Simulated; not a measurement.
# Calculated records

**The 3-layer 2H-WS2 (2H stacking) under a gate**

The cell holds 9 atoms: 6 S and 3 W. Its edges and angles: a = 3.156 Å, b = 3.156 Å, c = 61.712 Å, α = 90.0°, β = 90.0°, γ = 120.0°. Regions: layer 1: 2H-WS2, 3 atoms (2 S and 1 W); layer 2: 2H-WS2, 3 atoms (2 S and 1 W); layer 3: 2H-WS2, 3 atoms (2 S and 1 W). Vacuum lies along c.

```xyz
9
Lattice="3.1559 0.0000 0.0000 -1.5780 2.7331 0.0000 0.0000 0.0000 61.7123" Properties=species:S:1:pos:R:3
S     0.0000    1.8221   23.2000
W     0.0000    0.0000   24.7768
S     0.0000    1.8221   26.3517
S     0.0000    0.0000   29.2819
W     0.0000    1.8221   30.8562
S     0.0000    0.0000   32.4304
S     0.0000    1.8221   35.3606
W     0.0000    0.0000   36.9355
S     0.0000    1.8221   38.5123
```

| Quantity | Value |
| --- | --- |
| method | plane-wave DFT, PBE-D3(BJ), built-in PAW (and 2 further levels or steps) |
| program | unnamed code |
| settings of one run | cutoff 420 eV, 54×54×1 k-mesh, Fermi-Dirac occupations, smearing width 0.02585 eV, 3 layers, stack 3-layer 2H-WS2 (2H stacking), gates one, above, added electrons 0, PAW set soft 2, distance from the layer to a gate 5 Å |
| cost | 12 runs, 2.1 h in all on 4 threads of Arm Neoverse V1, shared host (the runs of this entry) |
| notes | The program’s warnings: xc potential rough in thin density. Spin-orbit coupling is left out, which matters for the bands of elements this heavy. |
| gap with uncharged gates | 1.13 eV |
| gate voltage at 10×10¹³ holes per cm² | -8.47 V |
| gate voltage at 10×10¹³ electrons per cm² | +7.80 V |
| total capacitance near 8×10¹³ holes per cm² | 2.08 µF/cm² |

Putting 10×10¹³ holes per cm² on the layer takes -8.47 V on the gate; how far the Fermi level moves against the bands is taken for single layers without spin and with an even electron count alone. Between the first holes and the first electrons the voltage runs over 2.75 V: the drop across the plates for that charge, plus the way of the Fermi level through the region of the 1.13 eV gap. The zero of the voltage lies where the smearing puts the uncharged Fermi level.

[Logs are printed without paths, hosts, clocks, repeated set-up lines and the standing remarks that a program may print on its own settings, such as how far it seeks lower states.]

[Hosts, paths, dates, database ids (printed as entryN), source tags and the programs' standing remarks are cut or masked in the printed files.]

[Maps of the electrostatic potential energy from the program leave out the sawtooth potential of an applied field or a dipole correction, so their vacuum need not be flat; planar profiles and work functions include it.]
